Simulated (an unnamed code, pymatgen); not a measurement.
**What cell gives these lines?**

The list is the powder pattern of one crystalline phase, taken with Mo Kα1 X-rays, λ = 0.7093 Å. It contains Br, Sc and Li. Its calculated density is 3.69 g/cm³.

Simulated with pymatgen: kinematic powder X-ray diffraction, neutral independent atoms without anomalous dispersion, Lorentz-polarisation factor of an unpolarised beam without monochromator; isotropic B of 0.86 Å² (Br), 1.1 Å² (Sc) and 1.3 Å² (Li). Listed are lines of intensity 1 or more between 2° and 17°.

| 2θ (°) | d (Å) | I |
| --- | --- | --- |
| 7.126 | 5.7070 | 1.8 |
| 8.253 | 4.9286 | 11.6 |
| 10.533 | 3.8638 | 1.3 |
| 12.728 | 3.1995 | 100.0 |
| 14.279 | 2.8535 | 35.9 |
| 14.917 | 2.7321 | 64.8 |

Find the lattice, the cell and the symmetry.

The lines index on tetragonal axes, where 1/d² = (h² + k²)/a² + l²/c². Least squares over the listed lines gives 1/a² = 0.033492 and 1/c² = 0.007676 Å⁻².

| 2θ (°) | 1/d² obs | hkl | 1/d² calc |
| --- | --- | --- | --- |
| 7.126 | 0.03071 | 002 | 0.03070 |
| 8.253 | 0.04117 | 101 | 0.04117 |
| 10.533 | 0.06698 | 110 | 0.06698 |
| 12.728 | 0.09769 | 112 | 0.09769 |
| 14.279 | 0.12281 | 004 | 0.12281 |
| 14.917 | 0.13397 | 200 | 0.13397 |

Cell: a = 5.4642 Å, c = 11.4139 Å; volume 340.8 Å³.

All indices obey h+k+l=2n, so the lattice is body-centred (I). The space group sets no further condition on zones or rows. Absences alone leave I4, I-4, I4/m, I422, I4mm, I-4m2, I-42m and I4/mmm; intensities must choose among them.

The cell's mass is ρV/1.6605 = 757 u, which 2 × Li2ScBr4 (378.45 u each) matches.

Structure used (Li2ScBr4, I4/mmm (no. 139)):

| site | atom | x | y | z |
| --- | --- | --- | --- | --- |
| 4c | Br | 0 | 1/2 | 0 |
| 4e | Br | 0 | 0 | 0.2421 |
| 2a | Sc | 0 | 0 | 0 |
| 4d | Li | 0 | 1/2 | 1/4 |

A made-up structure: cell and coordinates come from a PBE relaxation of a made-up starting structure.

Wall times of the underlying runs (Li2ScBr4), all on 4 threads of Intel Xeon 6975P-C (Granite Rapids), shared host:

| program | run | level | atoms | k-mesh | cutoff | wall time |
| --- | --- | --- | --- | --- | --- | --- |
| pymatgen | X-ray powder pattern | – | – | – | – | 1 s |
| unnamed code | cell relaxation | PBE | 7 | 7×7×7 | 420 eV | 8.5 s |

[A formula made up here can match a known compound.]
